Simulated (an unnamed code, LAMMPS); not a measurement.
# How settings change the result for liquid dimethylformamide at 298 K (120 atoms), part 2 of 3

One fixed geometry of liquid dimethylformamide at 298 K (120 atoms) is solved on a ladder of settings. A setting counts as converged where the r.m.s. difference of forces stays under 1 % of the r.m.s. force.

unnamed code; Kohn-Sham DFT, PBE+D3(BJ), PAW (set soft_2), plane waves.

The cell: 30 C, 10 N, 10 O and 70 H. The network of contacts between molecules at the start is that of the classical potential that made the cell. Sampling is at Γ alone, for a cell whose shortest periodic width is 11 Å.

So far. Step 6 (Support functions medium): Forces differ from the reference by 5.6 meV/Å r.m.s., 0.65 % of their size, within a tolerance of 1 %; the energy by -3.7 meV/atom and the pressure by -0.037 GPa. It took 1.9 min and 14 cycles; the reference's time can't be set against it, since the two runs asked for unlike analyses. Step 7 (Functional RPBE+D3(BJ)): Forces differ from the reference by 72 meV/Å r.m.s., 8.3 % of their size; the pressure by +0.34 GPa and the gap by +0.038 eV.

## Step 8: Charge +1 (smearing 0.025 eV, spin polarised)

One electron is taken out with the atoms held, which probes the frontier levels; spin is allowed. Besides, the occupations change to fermi-dirac smearing of 0.025 eV.

This step: Kohn-Sham DFT, PBE+D3(BJ), PAW (set soft_2), plane waves (unnamed code).

input.yaml reads:

```yaml
crystal:
  lattice:
    - [10.87167, 0.0, 0.0]
    - [0.0, 10.87167, 0.0]
    - [0.0, 0.0, 10.87167]
  atoms:
    [... the 120 atom lines of step 3 ...]
total_charge: 1
kpoints:
  mp_grid: { grid: [1, 1, 1] }
hamiltonian:
  xc: pbe
  dispersion: d3bj
scf:
  occupations: { method: fermi_dirac, width: 0.025 }
  lower_state_search: "off"
output:
  forces: true
  stress: true
  populations: true
  dos:
    method: { smearing: { sigma: 0.15 } }
    de: 0.1
    projected: { site_lists: { C: [C], H: [H], "N": ["N"], O: [O] } }
  eigenvalues: true
  write_density: true
  write_potential: true
  volumetric_format: npy
magnetization:
  spin_polarized: true
```

Started as:

```
$ dft run input.yaml --threads 4 --pin off --max-ram 8192MiB --backend cpu --events-out ev --progress --plain --runs-dir out
```

Elapsed: 66 s, on 4 threads of Arm Neoverse V1, shared host; peak memory 2.1 GiB; 4.2 min of CPU time.

Keys that differ from the reference: magnetization.spin_polarized = true, scf.lower_state_search = "off", scf.occupations.method = "fermi_dirac", scf.occupations.width = 0.025 and total_charge = 1.

Forces differ from the reference by 69 meV/Å r.m.s., 7.9 % of their size. It took 4.0 times the reference's time (shared host, so rough). The charged cell sits on a uniform background, and 5 levels, counted over both spins, are partly filled, with a moment of 0.96 μB; smearing, self-interaction or a start without moments can each leave the charge so.

The run gave:

```
free energy                             : -18163.4198 eV
free energy per atom                    : -151.3618 eV/atom
SCF cycles                              : 41
pressure                                : 0.9183 GPa
r.m.s. force component                  : 0.8546 eV/Å
longest force                           : 4.514 eV/Å
Fermi energy                            : -1.077 eV
levels partly filled by over 2 per cent : 5
total moment                            : 0.959 μB
absolute moment                         : 1.102 μB
spilling of the projection              : 0.01419
```

Length of the force by element and coordination:

```
element  coordination  atoms  mean length of the force (eV/Å)  spread  least  most
      C           all     30                             1.60    1.05  0.408  4.51
      C             3     10                             1.68   0.936  0.535  2.83
      C             4     20                             1.56    1.10  0.408  4.51
      H           all     70                            0.957   0.644  0.162  3.81
      N           all     10                             1.93   0.790  0.791  3.31
      O           all     10                             1.06   0.749  0.134  2.39
```

Löwdin charges by element and coordination (they lack the spilled electrons, 0.035 e an atom on average):

```
element  coordination  atoms  mean charge (e)  spread    least     most
      C           all     30           -0.125   0.309   -0.377    0.328
      C             3     10            0.312  0.0098    0.296    0.328
      C             4     20           -0.344  0.0146   -0.377   -0.314
      H           all     70            0.197   0.025    0.135    0.246
      N           all     10          -0.0572  0.0087  -0.0698  -0.0471
      O           all     10           -0.420  0.0218   -0.457   -0.376
```

Magnetic moments by element and coordination:

```
element  coordination  atoms  mean moment (μB)  spread    least     most
      C           all     30           -3.0e-4   0.001  -0.0032   0.0014
      C             3     10           -0.0014  9.0e-4  -0.0032  -5.0e-4
      C             4     20            3.0e-4  3.0e-4        0   0.0014
      H           all     70            0.0012  0.0014        0   0.0064
      N           all     10            0.0222  0.0154   0.0029   0.0518
      O           all     10            0.0206  0.0092   0.0067   0.0373
```

States in the cell by windows of 1 eV, zero at the Fermi level; the larger projections on atomic orbitals stand beside the total:

```
from (eV)  to (eV)  total up  total down   C p   H s   O p  N p  C s
      -18      -17       6.8         6.9   3.6   0.7   0.1  0.0  2.2
      -17      -14       0.0         0.0   0.0   0.0   0.0  0.0  0.0
      -14      -13       0.1         0.0   0.0   0.0   0.0  0.0  0.0
      -13      -12       9.9         9.8   0.7   5.1   0.0  4.4  9.0
      -12      -11      10.1        10.2   2.2   4.1   0.2  5.3  7.2
      -11       -9       0.0         0.0   0.0   0.0   0.0  0.0  0.0
       -9       -8       8.5         8.4   5.4   4.8   0.5  1.2  3.0
       -8       -7       5.4         5.4   4.7   2.4   0.6  1.6  0.9
       -7       -6      14.1        13.9  13.1   5.1   2.1  5.8  0.7
       -6       -5      12.0        12.5   9.3   3.7   4.1  4.7  0.6
       -5       -4      22.2        21.6  20.9  11.2   7.2  2.6  0.2
       -4       -3      27.4        27.9  27.7  13.0  10.6  2.4  0.2
       -3       -2       0.4         0.4   0.4   0.2   0.1  0.0  0.0
       -2       -1       0.1         0.0   0.0   0.0   0.1  0.0  0.0
       -1        0      19.0        17.1   1.9   4.5  19.3  9.5  0.1
        0        1       0.9         2.9   0.3   0.5   1.6  1.4  0.0
        1        4       0.0         0.0   0.0   0.0   0.0  0.0  0.0
        4        5       8.9         8.6   7.8   2.0   3.3  1.9  0.7
```

Between -22 and -18 eV lie 26 more states.

The levels nearest the highest filled one (over half full), pooled over k-points and spins:

```
level less the highest filled one (eV)  occupation
                               -0.0784       0.989
                               -0.0749       0.988
                               -0.0533       0.971
                               -0.0453        0.96
                               -0.0077       0.843
                                     0       0.798
                                0.0376       0.467
                                  4.41           0
                                  4.43           0
                                  4.44           0
                                  4.49           0
                                  4.50           0
```

Spin density in the bc plane at fractional x = 0.246, with atoms of O and H and N and C within 0.2 Å of it.

Ten even steps from '_' (-0.001 e/Å³) to '@' (0.065 e/Å³), each cell a mean:
```
______________________________________________________________
______________________________________________________________
______________________________________________________________
______________________________________________________________
______________________________________________________________
______________________________________________________________
______________________________________________________________
__________________________________________..__________________
________________________________________::::__________________
______________________________________..====__________________
________________________________________....__________________
______________________________________________________________
______________________________________________________________
______________________________________________________________
______________________________________________________________
______________________________________________________________
______________________________________________________________
______________________________________________________________
______________________________________________________________
______________________________________________________....____
________________________________________________::##++@@--____
________________________________________________..==::==::____
______________________________________________________________
______________________________________________________________
```
Columns run along b (10.9 Å), rows up along c (10.9 Å). Atoms in or near the plane, at fractional coordinates: O at (0.85, 0.13), H at (0.90, 0.94), N at (0.67, 0.62), C at (0.54, 0.66), C at (0.08, 0.43), H at (0.03, 0.34), H at (0.02, 0.50).

Electrostatic potential energy in the bc plane at fractional x = 0.246, with atoms of O and H and N and C within 0.2 Å of it. With pseudopotentials it is smooth inside the atoms' cores, unlike the true potential.

Ten even steps from '0' (-37 eV) to '9' (6 eV), each cell a mean:
```
9999999999999999999999999985589
9999999999999999999999999983389
9999999999999999999999999998899
9999999999999999999999999999999
9999999999999999999999999999999
9999999999999999889999999999999
9999999999999997547888877899999
9999999999999984002543556899999
9999999999999984002100267889999
9999999999999998656300378889999
8899999999999999888866789999999
3378999999999999999988889999998
5212678999999999999888899999998
7200357999999999999878999999999
7322689999999999999999999999999
2068999999875689999999999999998
7689999999730168999999999999999
9999999986542378999999999999999
9999999986577888899999999999999
9999999999999988899999999635999
9999999999999986579999997100599
9999999999999861048999998201699
9999999999999873268999999745789
9999999999999888889999999865789
```
Columns run along b (10.9 Å; values clipped at the 3rd and 97th percentile), rows up along c (10.9 Å). Atoms in or near the plane, at fractional coordinates: O at (0.85, 0.13), H at (0.90, 0.94), N at (0.67, 0.62), C at (0.54, 0.66), C at (0.08, 0.43), H at (0.03, 0.34), H at (0.02, 0.50).

## Step 9: Functional BLYP+D3(BJ)

BLYP pairs Becke exchange with LYP correlation, a common choice for molecules and liquids; it tends to underbind solids. Besides, the parameters of the dispersion term change with the functional.

This step: Kohn-Sham DFT, BLYP+D3(BJ), PAW (set soft_2), plane waves (unnamed code).

input.yaml, the sections that differ from step 8:

```yaml
hamiltonian:
  xc: blyp
  dispersion: d3bj
scf:
  occupations: { method: fixed }
output:
  forces: true
  stress: true
  populations: true
  dos:
    method: { smearing: { sigma: 0.15 } }
    de: 0.1
    projected: { site_lists: { C: [C], H: [H], "N": ["N"], O: [O] } }
  eigenvalues: true
# crystal, kpoints: as in step 8
# total_charge: removed
# magnetization: removed
```

Wall time 16 s (4 threads); peak memory 1.3 GiB.

Forces differ from the reference by 122 meV/Å r.m.s., 14 % of their size; the gap by +0.04 eV.

## Step 10: Another setting: scf.lower_state_search = "light"

Changed here: scf.lower_state_search = "light".

This step: Kohn-Sham DFT, PBE+D3(BJ), PAW (set soft_2), plane waves (unnamed code).

input.yaml, the sections that differ from step 9:

```yaml
hamiltonian:
  xc: pbe
  dispersion: d3bj
scf:
  occupations: { method: fixed }
  lower_state_search: light
output:
  forces: true
  stress: true
  populations: intrinsic
  dos:
    method: { smearing: { sigma: 0.08 } }
    de: 0.1
    projected: { site_lists: { C: [C], H: [H], "N": ["N"], O: [O] } }
  eigenvalues: true
# crystal, kpoints: as in step 9
```

It took 15 s on 4 threads; peak memory 1.4 GiB; 57 s of CPU time.

Forces differ from the reference by 0 meV/Å r.m.s., 0 % of their size. The change had no effect here: energy, forces and cycles are those of the reference.

## Step 11: The ladder side by side

Each row is set against the plane-wave reference (Kohn-Sham DFT, PBE+D3(BJ), PAW (set soft_2), plane waves; r.m.s. force component 0.873 eV/Å). Energies are set beside the reference only for runs with its functional, potentials and electron count. The program adds a Pulay correction for the finite basis to its stress, so pressure follows the cutoff otherwise than in a code without one. Times are for 4 threads of Arm Neoverse V1, shared host. The reference's time includes grids, which some other runs skip.

```
                                          run  Δ force, r.m.s. (meV/Å)  share of r.m.s. force (%)  Δ energy (meV/atom)  Δ pressure (GPa)  Δ gap (eV)  cycles     time  host memory (GiB)
                                    reference                        -                          -                    -                 -           -      11     17 s                1.3
                             spin polarised §                    0.015                     0.0017                    0                 0      1.0e-4      13     19 s                1.5
                                cutoff 300 eV                     73.6                       8.44                  113             0.777     -0.0077      10     10 s               0.92
                     support functions medium                     5.63                      0.645                -3.73           -0.0374      5.0e-4      14  1.9 min                2.3
                       functional RPBE+D3(BJ)                     72.3                       8.28                    -             0.340      0.0377      11     16 s                1.3
charge +1 (smearing 0.025 eV, spin polarised)                     69.2                       7.93                    -                 -           -      41     66 s                2.1
                       functional BLYP+D3(BJ)                      122                       13.9                    -            0.0052        0.04      11     16 s                1.3
             scf.lower_state_search = "light"                        0                          0                    0                 0           0      11     15 s                1.4
```

§ No starting moments were typed, so this run doesn't test for magnetism.

## Step 12: The reference in detail

The comparisons rest on this run, so its electronic structure is set out here.

Neighbours are counted within 1.34 Å (H-C), 1.79 Å (C-N), 1.68 Å (C-O).

Length of the force by element and coordination:

```
element  coordination  atoms  mean length of the force (eV/Å)  spread  least  most
      C           all     30                             1.62    1.09  0.439  4.53
      C             3     10                             1.72    1.04  0.439  3.22
      C             4     20                             1.57    1.11  0.468  4.53
      H           all     70                            0.957   0.643  0.158  3.80
      N           all     10                             2.03   0.874  0.817  3.45
      O           all     10                             1.12   0.733  0.139  2.44
```

Löwdin charges by element and coordination (they lack the spilled electrons, 0.035 e an atom on average):

```
element  coordination  atoms  mean charge (e)  spread   least     most
      C           all     30           -0.131   0.307  -0.381    0.314
      C             3     10            0.304  0.0093   0.286    0.314
      C             4     20           -0.348  0.0144  -0.381   -0.318
      H           all     70            0.192  0.0259   0.131    0.244
      N           all     10           -0.082  0.0128  -0.105  -0.0644
      O           all     10           -0.448  0.0164  -0.476   -0.419
```

States in the cell by windows of 1 eV, zero at the Fermi level; the larger projections on atomic orbitals stand beside the total:

```
from (eV)  to (eV)  total   C p   H s   O p   N p   C s
      -14      -13    1.9   0.1   0.5   0.0   0.4   0.9
      -13      -12   24.7   1.3   6.2   0.1   5.6  10.7
      -12      -11   13.4   1.6   2.7   0.1   3.5   4.7
      -11      -10    0.0   0.0   0.0   0.0   0.0   0.0
      -10       -9    0.5   0.2   0.1   0.0   0.0   0.1
       -9       -8   18.9   6.1   5.4   0.6   1.4   3.3
       -8       -7   12.4   6.0   2.5   0.8   2.2   0.6
       -7       -6   32.8  14.9   6.0   2.9   6.7   0.7
       -6       -5   19.5   8.0   3.6   3.0   3.1   0.4
       -5       -4   52.1  25.0  13.4   8.5   3.0   0.2
       -4       -3   43.8  21.7   9.6   9.3   1.9   0.2
       -3       -2    0.1   0.0   0.0   0.0   0.0   0.0
       -2       -1    0.1   0.0   0.0   0.1   0.0   0.0
       -1        0   37.9   1.8   4.6  20.3  10.2   0.1
        0        1    2.0   0.1   0.3   0.8   0.7   0.0
        1        3    0.0   0.0   0.0   0.0   0.0   0.0
        3        4    0.2   0.0   0.0   0.0   0.0   0.0
        4        5   21.3   9.3   2.5   4.0   2.3   0.8
```

With fixed occupations the program's Fermi level is the highest filled level; weight inside the gap is the broadening of levels at its edges.

Between -21 and -14 eV lie 40 more states.

The levels nearest the highest filled one (over half full), pooled over k-points and spins:

```
level less the highest filled one (eV)  occupation
                                -0.295           2
                                -0.247           2
                                -0.198           2
                                -0.180           2
                                -0.110           2
                                     0           2
                                  4.13           0
                                  4.23           0
                                  4.39           0
                                  4.46           0
                                  4.51           0
                                  4.59           0
```

Valence density in the bc plane at fractional x = 0.246, with atoms of O and H and N and C within 0.2 Å of it. It is the smooth field of the valence electrons, not physical close to the nuclei.

Values in e/Å³, 13 rows by 16 columns, each cell a mean:
```
0.0 0.0 0.0 0.0 0.0 0.0 0.0 0.1 0.0 0.0 0.0 0.0 0.0 0.3 0.9 0.2
0.0 0.0 0.0 0.0 0.0 0.0 0.0 0.0 0.0 0.0 0.0 0.0 0.0 0.1 0.2 0.1
0.0 0.0 0.0 0.0 0.0 0.0 0.0 0.0 0.1 0.1 0.0 0.0 0.0 0.0 0.0 0.0
0.0 0.0 0.0 0.0 0.0 0.0 0.0 0.2 0.9 0.6 0.3 0.4 0.3 0.1 0.0 0.0
0.0 0.0 0.1 0.1 0.0 0.0 0.0 0.4 1.5 1.6 2.7 2.2 0.7 0.3 0.1 0.0
0.2 0.1 0.1 0.0 0.0 0.0 0.0 0.2 0.5 0.4 1.4 1.1 0.2 0.1 0.1 0.0
1.3 1.1 0.5 0.1 0.0 0.0 0.0 0.0 0.0 0.1 0.3 0.4 0.1 0.0 0.0 0.2
1.1 1.7 1.1 0.3 0.0 0.0 0.1 0.1 0.0 0.0 0.2 0.2 0.0 0.0 0.0 0.1
1.0 0.6 0.2 0.0 0.1 0.3 1.1 0.7 0.1 0.0 0.0 0.0 0.0 0.0 0.0 0.1
0.1 0.0 0.0 0.0 0.2 1.0 1.2 0.6 0.2 0.1 0.0 0.0 0.0 0.0 0.0 0.0
0.0 0.0 0.0 0.0 0.1 0.2 0.2 0.3 0.4 0.1 0.0 0.0 0.3 2.0 0.9 0.1
0.0 0.0 0.0 0.0 0.0 0.0 0.1 0.7 1.4 0.4 0.1 0.0 0.6 4.5 2.2 0.2
0.0 0.0 0.0 0.0 0.0 0.0 0.2 0.5 0.7 0.3 0.1 0.0 0.2 0.8 0.8 0.2
```
Columns run along b (10.9 Å), rows up along c (10.9 Å). Atoms in or near the plane, at fractional coordinates: O at (0.85, 0.13), H at (0.90, 0.94), N at (0.67, 0.62), C at (0.54, 0.66), C at (0.08, 0.43), H at (0.03, 0.34), H at (0.02, 0.50).

(Continued in part 3 of 3.)

[Logs are printed without paths, hosts, clocks, repeated set-up lines and the standing remarks that a program may print on its own settings, such as how far it seeks lower states.]

[Hosts, paths, dates, database ids (printed as entryN), source tags and the programs' standing remarks are cut or masked in the printed files.]
